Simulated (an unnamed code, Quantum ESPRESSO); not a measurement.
# Thickness dependence of honeycomb BeS, part 7 of 8

Wanted: polarisability and band edges of honeycomb BeS, layer by layer.

Quantum ESPRESSO 7.5; plane-wave DFT, PBEsol, GBRV ultrasoft pseudopotentials; geometry by the unnamed code with PAW datasets.

So far. Step 13 (Electrostatic potential, 2 layers): The slope in the vacuum is 0.100 eV/Å for an applied 0.10 V/Å, as it should be. Step 14 (Band structure, 2 layers: no field): Along this path the valence top lies at Γ and the conduction bottom at M.

### 19. Self-consistent run, 3 layers: field 0.1 V/Å

The input, n3.f1.in:

```
&control
  prefix = 'n3.f1'
  outdir = './out'
  pseudo_dir = './pseudo'
  calculation = 'scf'
  tprnfor = .true.
  tefield = .true.
  dipfield = .true.
/
&system
  ibrav = 0
  nat = 6
  ntyp = 2
  ecutwfc = 40
  ecutrho = 200
  occupations = 'smearing'
  smearing = 'fd'
  degauss = 0.004
  edir = 3
  emaxpos = 0.97
  eopreg = 0.04
  eamp = 0.00194469
  nbnd = 19
/
&electrons
  conv_thr = 1e-09
  mixing_beta = 0.4
  electron_maxstep = 120
  mixing_mode = 'plain'
  startingpot = 'file'
/
ATOMIC_SPECIES
  S   32.0600  s_pbesol_v1.4.uspp.F.UPF
  Be  9.0122  be_pbesol_v1.4.uspp.F.UPF
CELL_PARAMETERS angstrom
  3.43722580956768 0.00000000000000 0.00000000000000
  -1.71861290478384 2.97672486962914 -0.00000000000000
  0.00000000000000 -0.00000000000000 23.60000000000000
ATOMIC_POSITIONS crystal
  S   0.666666666667 0.333333333333 0.375631358166
  Be  0.333333333333 0.666666666667 0.401703025146
  S   0.333333333333 0.666666666667 0.494199964940
  Be  0.666666666667 0.333333333333 0.468353964376
  S   0.666666666667 0.333333333333 0.631686120667
  Be  0.333333333333 0.666666666667 0.628425566706
K_POINTS automatic
  12 12 1 0 0 0
```

Started as:

```sh
$ cp -r out/n3.f0.save out/n3.f1.save
$ OMP_NUM_THREADS=1 mpirun -n 2 pw.x -nk 2 -in n3.f1.in > n3.f1.out
```

The log of the run:

```text
[banner, memory and clock lines left out]
Program PWSCF v.7.5 starts
[...]
number of electrons       =        30.00
     number of Kohn-Sham states=           19
     kinetic-energy cutoff     =      40.0000  Ry
     charge density cutoff     =     200.0000  Ry
[...]
number of k points=    74  Fermi-Dirac smearing, width (Ry)=  0.0040
[...]
Dense  grid:    78123 G-vectors     FFT dimensions: (  30,  30, 216)
[...]
The initial density is read from file :
[...]
negative rho (up, down):  1.094E-04 0.000E+00
[...]
Starting wfcs are   27 randomized atomic wfcs
[...]
negative rho (up, down):  1.090E-04 0.000E+00
[...]
estimated scf accuracy    <       0.00355799 Ry
[...]
negative rho (up, down):  1.091E-04 0.000E+00
[...]
estimated scf accuracy    <       0.00620905 Ry
[...]
negative rho (up, down):  1.090E-04 0.000E+00
[...]
estimated scf accuracy    <       0.00002764 Ry
[...]
negative rho (up, down):  1.091E-04 0.000E+00
[...]
estimated scf accuracy    <       0.00000276 Ry
[...]
negative rho (up, down):  1.092E-04 0.000E+00
[...]
estimated scf accuracy    <       0.00000022 Ry
[...]
negative rho (up, down):  1.092E-04 0.000E+00
[...]
estimated scf accuracy    <       0.00000003 Ry
[...]
negative rho (up, down):  1.092E-04 0.000E+00
[...]
estimated scf accuracy    <          3.3E-09 Ry
[...]
negative rho (up, down):  1.092E-04 0.000E+00
[...]
estimated scf accuracy    <          2.2E-09 Ry
[...]
negative rho (up, down):  1.092E-04 0.000E+00
[...]
Computed dipole along edir(3) :
        Dipole                0.0191 Ry au,          0.0486 Debye
        Dipole field          0.0001 Ry au,
        E field amplitude [Ha a.u.]:  1.9447E-03
        Potential amp.        0.1539 Ry
        Total length         42.8136 bohr
[...]
the Fermi energy is    -0.6183 ev
!    total energy              =    -156.73916947 Ry
     estimated scf accuracy    <          1.2E-10 Ry
     smearing contrib. (-TS)   =      -0.00000000 Ry
     internal energy E=F+TS    =    -156.73916947 Ry
[...]
one-electron contribution =   -1016.82462547 Ry
     hartree contribution      =     498.80766583 Ry
     xc contribution           =     -40.00169740 Ry
     ewald contribution        =     401.27955918 Ry
     electric field correction =      -0.00007160 Ry
     convergence has been achieved in   9 iterations
     negative rho (up, down):  1.092E-04 0.000E+00
[...]
Total force =     0.002053     Total SCF correction =     0.000037
[...]
```

This step gave:

| Item | Value |
| --- | --- |
| free energy | -2132.5450 eV |
| Fermi energy | -0.6183 eV |
| dipole along the normal | 0.01012 e·Å |
| valence top, on the run's zero | -2.119 eV |
| conduction bottom, on the run's zero | 1.082 eV |
| gap by band count | 3.201 eV |

### 20. Electrostatic potential, 3 layers

The input, n3.f1.pot.in:

```
&inputpp
  prefix = 'n3.f1'
  outdir = './out'
  filplot = 'n3.f1.pot.dat'
  plot_num = 11
/
```

Started as:

```sh
$ OMP_NUM_THREADS=1 mpirun -n 2 pp.x -in n3.f1.pot.in > n3.f1.pot.out
```

This step gave:

* slope of the potential above: 0.1000 eV/Å
* upper vacuum line continued to the top atoms, over the valence top: 6.521 eV
* slope of the potential below: 0.09998 eV/Å
* lower vacuum line continued to the bottom atoms, over the valence top: 6.095 eV

The slope in the vacuum is 0.100 eV/Å for an applied 0.10 V/Å, as it should be.

### 21. Bands along a path, 3 layers: no field

n3.f0.bands.in is the input of step 19 with these lines changed:

```diff
@@ -1,7 +1,6 @@
 &control
-  prefix = 'n3.f1'
+  prefix = 'n3.f0.bands'
   outdir = './out'
   pseudo_dir = './pseudo'
-  calculation = 'scf'
-  tprnfor = .true.
+  calculation = 'bands'
   tefield = .true.
@@ -21,3 +20,3 @@
   eopreg = 0.04
-  eamp = 0.00194469
+  eamp = 0.0
   nbnd = 19
@@ -25,7 +24,6 @@
 &electrons
-  conv_thr = 1e-09
+  conv_thr = 1e-07
   mixing_beta = 0.4
   electron_maxstep = 120
-  mixing_mode = 'plain'
-  startingpot = 'file'
+  mixing_mode = 'local-TF'
 /
@@ -45,3 +43,7 @@
   Be  0.333333333333 0.666666666667 0.628425566706
-K_POINTS automatic
-  12 12 1 0 0 0
+K_POINTS crystal_b
+4
+  0.0000000000 0.0000000000 0.0000000000 12
+  0.5000000000 0.0000000000 0.0000000000 12
+  0.3333333333 0.3333333333 0.0000000000 12
+  0.0000000000 0.0000000000 0.0000000000 1
```

Started as:

```sh
$ cp -r out/n3.f0.save out/n3.f0.bands.save
$ cp out/n3.f0.xml out/n3.f0.bands.xml
$ OMP_NUM_THREADS=1 mpirun -n 2 pw.x -nk 2 -in n3.f0.bands.in > n3.f0.bands.out
```

The log of the run:

```text
[banner, memory and clock lines left out]
Program PWSCF v.7.5 starts

          URL

     Presently no symmetry can be used with electric field

     Atomic positions and unit cell read from directory:
     ./out/n3.f0.bands.save/

     G-vector sticks info

     bravais-lattice index     =            0
     lattice parameter (alat)  =       6.4954  a.u.
     unit-cell volume          =    1629.5037 (a.u.)^3
     number of atoms/cell      =            6
     number of atomic types    =            2
     number of electrons       =        30.00
     number of Kohn-Sham states=           19
     kinetic-energy cutoff     =      40.0000  Ry
     charge density cutoff     =     200.0000  Ry
     Exchange-correlation= SLA  PW   PSX  PSC
                           (   1   4  10   8   0   0   0)

     celldm(1)=   6.495415  celldm(2)=   0.000000  celldm(3)=   0.000000
     celldm(4)=   0.000000  celldm(5)=   0.000000  celldm(6)=   0.000000

     crystal axes: (cart. coord. in units of alat)
               a(1) = (   1.000000   0.000000   0.000000 )
               a(2) = (  -0.500000   0.866025  -0.000000 )
               a(3) = (   0.000000  -0.000000   6.866002 )

     reciprocal axes: (cart. coord. in units 2 pi/alat)
               b(1) = (  1.000000  0.577350  0.000000 )
               b(2) = ( -0.000000  1.154701  0.000000 )
               b(3) = ( -0.000000  0.000000  0.145645 )

     PseudoPot. # 1 for S  read from file:
     ./pseudo/s_pbesol_v1.4.uspp.F.UPF
     Pseudo is Ultrasoft + core correction, Zval =  6.0
     Generated by new atomic code, or converted to UPF format
     Using radial grid of  907 points,  6 beta functions with:
                l(1) =   0
                l(2) =   0
                l(3) =   1
                l(4) =   1
                l(5) =   2
                l(6) =   2
     Q(r) pseudized with  8 coefficients,  rinner =    1.300   1.300   1.300
                                                       1.300   1.300

     PseudoPot. # 2 for Be read from file:
     ./pseudo/be_pbesol_v1.4.uspp.F.UPF
     Pseudo is Ultrasoft, Zval =  4.0
     Generated by new atomic code, or converted to UPF format
     Using radial grid of  769 points,  6 beta functions with:
                l(1) =   0
                l(2) =   0
                l(3) =   0
                l(4) =   1
                l(5) =   1
                l(6) =   2
     Q(r) pseudized with 10 coefficients,  rinner =    1.000   1.000   1.000
                                                       1.000   1.000

     atomic species   valence    mass     pseudopotential
     S                 6.00    32.06000     S ( 1.00)
     Be                4.00     9.01220     Be( 1.00)

     No symmetry found

   Cartesian axes

     site n.     atom                  positions (alat units)
         1        S      tau(   1) = (   0.5000000   0.2886751   2.5790857  )
         2        Be     tau(   2) = (  -0.0000000   0.5773503   2.7580939  )
         3        S      tau(   3) = (  -0.0000000   0.5773503   3.3931781  )
         4        Be     tau(   4) = (   0.5000000   0.2886751   3.2157194  )
         5        S      tau(   5) = (   0.5000000   0.2886751   4.3371583  )
         6        Be     tau(   6) = (  -0.0000000   0.5773503   4.3147713  )

     number of k points=    37  Fermi-Dirac smearing, width (Ry)=  0.0040
                       cart. coord. in units 2pi/alat
        k(    1) = (   0.0000000   0.0000000   0.0000000), wk =   0.0540541
        k(    2) = (   0.0416667   0.0240563   0.0000000), wk =   0.0540541
        k(    3) = (   0.0833333   0.0481125   0.0000000), wk =   0.0540541
        k(    4) = (   0.1250000   0.0721688   0.0000000), wk =   0.0540541
        k(    5) = (   0.1666667   0.0962250   0.0000000), wk =   0.0540541
        k(    6) = (   0.2083333   0.1202813   0.0000000), wk =   0.0540541
        k(    7) = (   0.2500000   0.1443376   0.0000000), wk =   0.0540541
        k(    8) = (   0.2916667   0.1683938   0.0000000), wk =   0.0540541
        k(    9) = (   0.3333333   0.1924501   0.0000000), wk =   0.0540541
        k(   10) = (   0.3750000   0.2165064   0.0000000), wk =   0.0540541
        k(   11) = (   0.4166667   0.2405626   0.0000000), wk =   0.0540541
        k(   12) = (   0.4583333   0.2646189   0.0000000), wk =   0.0540541
        k(   13) = (   0.5000000   0.2886751   0.0000000), wk =   0.0540541
        k(   14) = (   0.4861111   0.3127314   0.0000000), wk =   0.0540541
        k(   15) = (   0.4722222   0.3367877   0.0000000), wk =   0.0540541
        k(   16) = (   0.4583333   0.3608439   0.0000000), wk =   0.0540541
        k(   17) = (   0.4444444   0.3849002   0.0000000), wk =   0.0540541
        k(   18) = (   0.4305556   0.4089564   0.0000000), wk =   0.0540541
        k(   19) = (   0.4166667   0.4330127   0.0000000), wk =   0.0540541
        k(   20) = (   0.4027778   0.4570690   0.0000000), wk =   0.0540541
        k(   21) = (   0.3888889   0.4811252   0.0000000), wk =   0.0540541
        k(   22) = (   0.3750000   0.5051815   0.0000000), wk =   0.0540541
        k(   23) = (   0.3611111   0.5292377   0.0000000), wk =   0.0540541
        k(   24) = (   0.3472222   0.5532940   0.0000000), wk =   0.0540541
        k(   25) = (   0.3333333   0.5773503   0.0000000), wk =   0.0540541
        k(   26) = (   0.3055556   0.5292377   0.0000000), wk =   0.0540541
        k(   27) = (   0.2777778   0.4811252   0.0000000), wk =   0.0540541
        k(   28) = (   0.2500000   0.4330127   0.0000000), wk =   0.0540541
        k(   29) = (   0.2222222   0.3849002   0.0000000), wk =   0.0540541
        k(   30) = (   0.1944444   0.3367877   0.0000000), wk =   0.0540541
        k(   31) = (   0.1666667   0.2886751   0.0000000), wk =   0.0540541
        k(   32) = (   0.1388889   0.2405626   0.0000000), wk =   0.0540541
        k(   33) = (   0.1111111   0.1924501   0.0000000), wk =   0.0540541
        k(   34) = (   0.0833333   0.1443376   0.0000000), wk =   0.0540541
        k(   35) = (   0.0555556   0.0962250   0.0000000), wk =   0.0540541
        k(   36) = (   0.0277778   0.0481125   0.0000000), wk =   0.0540541
        k(   37) = (   0.0000000   0.0000000   0.0000000), wk =   0.0540541

     Dense  grid:    78123 G-vectors     FFT dimensions: (  30,  30, 216)

     Smooth grid:    55589 G-vectors     FFT dimensions: (  27,  27, 180)

     The potential is recalculated from file :
     ./out/n3.f0.bands.save/charge-density

     negative rho (up, down):  1.094E-04 0.000E+00

     Adding external electric field

     Computed dipole along edir(3) :
        Dipole               -0.0570 Ry au,         -0.1450 Debye
        Dipole field         -0.0004 Ry au,

[...]
k = 0.1667 0.0962 0.0000 (  7011 PWs)   bands (ev):

  -100.5886-100.5789 -99.8172 -15.7826 -14.5947 -14.1323  -6.9934  -5.3222
    -4.2788  -4.1909  -3.9983  -3.8368  -3.1662  -2.9009  -2.8291   2.5371
     3.1981   3.3506   3.7825

          k = 0.2083 0.1203 0.0000 (  6989 PWs)   bands (ev):

  -100.5886-100.5789 -99.8171 -15.6416 -14.4992 -14.0212  -6.8404  -5.8238
    -4.5440  -4.4865  -4.4400  -3.9409  -3.3550  -3.0559  -2.8183   2.2906
     3.1015   3.4488   3.8145

          k = 0.2500 0.1443 0.0000 (  6981 PWs)   bands (ev):

  -100.5885-100.5789 -99.8171 -15.4768 -14.3964 -13.8949  -6.6892  -6.3081
    -5.0354  -4.9387  -4.6888  -3.8057  -3.5415  -3.2135  -2.8245   2.0317
     3.0093   3.4732   3.7360

          k = 0.2917 0.1684 0.0000 (  6967 PWs)   bands (ev):

  -100.5885-100.5789 -99.8171 -15.2942 -14.2955 -13.7601  -6.8419  -6.4811
    -5.4657  -5.4082  -4.8742  -3.7142  -3.6605  -3.3625  -2.8368   1.7772
     2.9328   3.4109   3.5087

          k = 0.3333 0.1925 0.0000 (  6955 PWs)   bands (ev):

  -100.5884-100.5789 -99.8171 -15.1017 -14.2078 -13.6252  -7.2356  -6.4982
    -5.8682  -5.6503  -5.0346  -3.8646  -3.5649  -3.4944  -2.8244   1.5451
     2.8592   3.1211   3.3836

          k = 0.3750 0.2165 0.0000 (  6946 PWs)   bands (ev):

  -100.5884-100.5789 -99.8170 -14.9105 -14.1446 -13.5008  -7.5675  -6.7048
    -6.2328  -5.5838  -5.1642  -3.9868  -3.6028  -3.5691  -2.7524   1.3520
     2.6583   2.9095   3.2980

          k = 0.4167 0.2406 0.0000 (  6926 PWs)   bands (ev):

  -100.5884-100.5788 -99.8170 -14.7369 -14.1137 -13.3990  -7.8112  -6.9469
    -6.5123  -5.4038  -5.2592  -4.0767  -3.6831  -3.6603  -2.6397   1.2099
     2.3570   2.8608   3.2218

          k = 0.4583 0.2646 0.0000 (  6912 PWs)   bands (ev):

  -100.5883-100.5788 -99.8170 -14.6058 -14.1117 -13.3318  -7.9581  -7.1186
    -6.6883  -5.3171  -5.2380  -4.1316  -3.7711  -3.7324  -2.5429   1.1243
     2.1415   2.8382   3.1732

          k = 0.5000 0.2887 0.0000 (  6930 PWs)   bands (ev):

  -100.5884-100.5788 -99.8170 -14.5541 -14.1173 -13.3082  -8.0069  -7.1797
    -6.7484  -5.3365  -5.1690  -4.1501  -3.8221  -3.7490  -2.5053   1.0960
     2.0642   2.8302   3.1572

          k = 0.4861 0.3127 0.0000 (  6904 PWs)   bands (ev):

  -100.5883-100.5788 -99.8169 -14.5504 -14.1160 -13.3058  -8.0013  -7.1748
    -6.7433  -5.3693  -5.1645  -4.1780  -3.8194  -3.7794  -2.5009   1.1412
     2.0675   2.8663   3.1951

          k = 0.4722 0.3368 0.0000 (  6916 PWs)   bands (ev):

  -100.5883-100.5788 -99.8170 -14.5396 -14.1124 -13.2989  -7.9846  -7.1601
    -6.7279  -5.4629  -5.1518  -4.2576  -3.8730  -3.8082  -2.4881   1.2725
     2.0773   2.9657   3.3043

          k = 0.4583 0.3608 0.0000 (  6906 PWs)   bands (ev):

  -100.5883-100.5788 -99.8169 -14.5218 -14.1069 -13.2876  -7.9570  -7.1360
    -6.7024  -5.6054  -5.1331  -4.3788  -4.0118  -3.8026  -2.4677   1.4775
     2.0932   3.1036   3.4767

          k = 0.4444 0.3849 0.0000 (  6928 PWs)   bands (ev):

  -100.5883-100.5788 -99.8170 -14.4975 -14.1001 -13.2725  -7.9189  -7.1030
    -6.6672  -5.7817  -5.1140  -4.5280  -4.1861  -3.8026  -2.4409   1.7349
     2.1154   3.2529   3.7029

          k = 0.4306 0.4090 0.0000 (  6932 PWs)   bands (ev):

  -100.5883-100.5789 -99.8170 -14.4671 -14.0931 -13.2543  -7.8711  -7.0621
    -6.6232  -5.9763  -5.1099  -4.6859  -4.3759  -3.8117  -2.4089   2.0038
     2.1538   3.4115   3.9453

          k = 0.4167 0.4330 0.0000 (  6952 PWs)   bands (ev):

  -100.5884-100.5789 -99.8170 -14.4315 -14.0871 -13.2340  -7.8144  -7.0148
    -6.5730  -6.1737  -5.1565  -4.8290  -4.5462  -3.8322  -2.3733   2.1305
     2.3196   3.5992   4.0979

          k = 0.4028 0.4571 0.0000 (  6952 PWs)   bands (ev):

  -100.5884-100.5789 -99.8170 -14.3914 -14.0835 -13.2128  -7.7509  -6.9637
    -6.5322  -6.3467  -5.2797  -4.9757  -4.6313  -3.8656  -2.3357   2.1596
     2.5208   3.7998   4.1343

          k = 0.3889 0.4811 0.0000 (  6948 PWs)   bands (ev):

  -100.5884-100.5789 -99.8170 -14.3481 -14.0841 -13.1919  -7.6835  -6.9126
    -6.5988  -6.3870  -5.4443  -5.1545  -4.6179  -3.9130  -2.2983   2.1767
     2.6456   3.8682   4.2661

          k = 0.3750 0.5052 0.0000 (  6936 PWs)   bands (ev):

  -100.5883-100.5789 -99.8170 -14.3029 -14.0904 -13.1728  -7.6177  -6.8684
    -6.7321  -6.3242  -5.6118  -5.3348  -4.5545  -3.9753  -2.2638   2.1859
     2.6979   3.8635   4.3131

          k = 0.3611 0.5292 0.0000 (  6950 PWs)   bands (ev):

  -100.5884-100.5789 -99.8170 -14.2574 -14.1042 -13.1571  -7.5627  -6.8465
    -6.8281  -6.2446  -5.7620  -5.4883  -4.4672  -4.0530  -2.2350   2.1883
     2.7049   3.8747   4.3047

          k = 0.3472 0.5533 0.0000 (  6942 PWs)   bands (ev):

  -100.5883-100.5789 -99.8170 -14.2143 -14.1259 -13.1466  -7.5294  -6.8836
    -6.8359  -6.1658  -5.8817  -5.5916  -4.3659  -4.1459  -2.2154   2.1862
     2.6949   3.9010   4.2817

          k = 0.3333 0.5774 0.0000 (  6924 PWs)   bands (ev):

  -100.5883-100.5788 -99.8170 -14.1872 -14.1453 -13.1427  -7.5206  -6.8702
    -6.8632  -6.1227  -5.9385  -5.6270  -4.2663  -4.2422  -2.2081   2.1841
     2.6885   3.9174   4.2674

          k = 0.3056 0.5292 0.0000 (  6932 PWs)   bands (ev):

  -100.5883-100.5789 -99.8170 -14.2750 -14.0933 -13.1607  -7.5174  -6.9881
    -6.7002  -6.2103  -5.7805  -5.5142  -4.5064  -4.0165  -2.2420   2.2064
     2.7294   3.8223   4.3524

          k = 0.2778 0.4811 0.0000 (  6948 PWs)   bands (ev):

  -100.5884-100.5789 -99.8170 -14.4284 -14.0554 -13.2186  -7.4391  -7.0932
    -6.4778  -6.2116  -5.5151  -5.2651  -4.7841  -3.7784  -2.3479   2.3060
     2.8646   3.6197   4.5337

          k = 0.2500 0.4330 0.0000 (  6949 PWs)   bands (ev):

  -100.5884-100.5789 -99.8170 -14.6234 -14.0575 -13.3173  -7.2478  -7.1071
    -6.3058  -6.0160  -5.2357  -5.0321  -4.9364  -3.5691  -2.5105   2.5084
     3.0796   3.4243   4.6585

          k = 0.2222 0.3849 0.0000 (  6917 PWs)   bands (ev):

  -100.5883-100.5788 -99.8170 -14.8451 -14.1032 -13.4496  -7.0018  -6.9548
    -6.1321  -5.7757  -5.2398  -4.8155  -4.5985  -3.4364  -2.6791   2.7998
     3.2466   3.3675   4.2941

          k = 0.1944 0.3368 0.0000 (  6965 PWs)   bands (ev):

  -100.5884-100.5789 -99.8171 -15.0774 -14.1869 -13.6037  -6.7739  -6.6336
    -6.0150  -5.5667  -5.0721  -4.4571  -4.2320  -3.4477  -2.7735   3.1101
     3.1984   3.5127   4.1209

          k = 0.1667 0.2887 0.0000 (  6983 PWs)   bands (ev):

  -100.5885-100.5789 -99.8171 -15.3049 -14.2968 -13.7658  -6.5570  -6.4254
    -5.7853  -5.2025  -4.7393  -4.0901  -3.8676  -3.5883  -2.7831   3.1795
     3.2175   3.6228   4.1971

          k = 0.1389 0.2406 0.0000 (  6995 PWs)   bands (ev):

  -100.5886-100.5789 -99.8171 -15.5151 -14.4180 -13.9233  -6.7101  -6.0007
    -5.3059  -4.7326  -4.3754  -3.8252  -3.7101  -3.4822  -2.7787   3.0809
     3.2212   3.7003   3.9227

          k = 0.1111 0.1925 0.0000 (  7007 PWs)   bands (ev):

  -100.5886-100.5789 -99.8172 -15.6982 -14.5365 -14.0653  -6.8999  -5.5149
    -4.7760  -4.2192  -4.0985  -3.8699  -3.3940  -3.1627  -2.7944   2.9934
     3.2260   3.5358   3.7098

          k = 0.0833 0.1443 0.0000 (  7003 PWs)   bands (ev):

  -100.5886-100.5788 -99.8171 -15.8470 -14.6402 -14.1837  -7.0655  -5.0236
    -4.3172  -4.1650  -3.6972  -3.5044  -3.1121  -2.8940  -2.8321   2.9716
     3.1929   3.3336   3.5673

          k = 0.0556 0.0962 0.0000 (  7029 PWs)   bands (ev):

  -100.5887-100.5789 -99.8172 -15.9565 -14.7202 -14.2724  -7.1903  -4.6582
    -4.1509  -3.9901  -3.2434  -3.0600  -2.9009  -2.8745  -2.6995   2.9994
     3.0937   3.2081   3.5197

          k = 0.0278 0.0481 0.0000 (  7029 PWs)   bands (ev):

  -100.5887-100.5789 -99.8172 -16.0235 -14.7705 -14.3272  -7.2671  -4.5691
    -3.9075  -3.8162  -3.0444  -2.8173  -2.7589  -2.6970  -2.5893   2.9406
     3.0800   3.1549   3.3788

          k = 0.0000 0.0000 0.0000 (  7037 PWs)   bands (ev):

  -100.5887-100.5789 -99.8172 -16.0460 -14.7877 -14.3457  -7.2931  -4.5679
    -3.7607  -3.7607  -3.0710  -2.7125  -2.7125  -2.5555  -2.5555   2.8906
     3.0354   3.2570   3.2570

     XML data file, pseudopotentials, collected wavefunctions

```

This step gave:

| Property | Result |
| --- | --- |
| dipole along the normal | -0.03019 e·Å |
| valence top, on the run's zero | -2.208 eV |
| conduction bottom, on the run's zero | 1.096 eV |
| gap by band count | 3.304 eV |

(Part 7 of 8 ends here.)

[Logs are printed without paths, hosts, clocks, repeated set-up lines and the standing remarks that a program may print on its own settings, such as how far it seeks lower states.]

[Hosts, paths, dates, database ids (printed as entryN), source tags and the programs' standing remarks are cut or masked in the printed files.]

[Maps of the electrostatic potential energy from the unnamed code leave out the sawtooth potential of an applied field or a dipole correction, so their vacuum need not be flat; planar profiles and work functions include it.]
